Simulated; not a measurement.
Records of electronic-structure calculations.

### Simulated STM of Be(0001)-(√3×√3)R30°-As, fcc site

The cell holds 13 atoms: 12 Be and 1 As. Its edges and angles: a = 3.966 Å, b = 3.966 Å, c = 24.132 Å, α = 90.0°, β = 90.0°, γ = 60.0°. Vacuum lies along c.

```yaml
method: plane-wave DFT, r2SCAN, built-in PAW; Tersoff-Hamann images (and 4 further levels or steps)
program: unnamed code
settings_of_one_run: cutoff 500 eV, 18×18×1 k-mesh, Fermi-Dirac occupations, smearing width 0.05 eV, surface Be(0001)-(√3×√3)R30°-As, fcc site, biases (-0.3, -1, -2, 0.3, 1, 2) V, heights (3.5) Å
cost: 6 runs, 8.8 min in all on 4 threads of Arm Neoverse V1, shared host (the runs of this entry)
notes: The program’s warnings: xc potential rough in thin density. The in-plane cell was held at the value typed in, not relaxed. Spin-orbit coupling is left out.
work_function: 5.21 eV
filled_states_sample_bias_minus_0p3_v_setpoint_the_mean_density_at_3p5_a: corrugation 0.15 Å, highest over As
filled_states_sample_bias_minus_1_v_setpoint_the_mean_density_at_3p5_a: corrugation 0.25 Å, highest over As
filled_states_sample_bias_minus_2_v_setpoint_the_mean_density_at_3p5_a: corrugation 0.38 Å, highest over As
empty_states_sample_bias_plus_0p3_v_setpoint_the_mean_density_at_3p5_a: corrugation 0.056 Å, highest over Be
empty_states_sample_bias_plus_1_v_setpoint_the_mean_density_at_3p5_a: corrugation 0.14 Å, highest over As
empty_states_sample_bias_plus_2_v_setpoint_the_mean_density_at_3p5_a: corrugation 0.087 Å, highest over As
```

The bright spots lie over As in the filled states and over Be or, by bias and height, over As in the empty states, with corrugations from 0.056 to 0.38 Å. Between 3 and 5 Å the density falls as exp(−2κz) with κ from 1.15 to 1.46 Å⁻¹, so the current drops by a factor of 10 to 19 per ångström.

[Logs are printed without paths, hosts, clocks, repeated set-up lines and the standing remarks that a program may print on its own settings, such as how far it seeks lower states.]

[Hosts, paths, dates, database ids (printed as entryN), source tags and the programs' standing remarks are cut or masked in the printed files.]
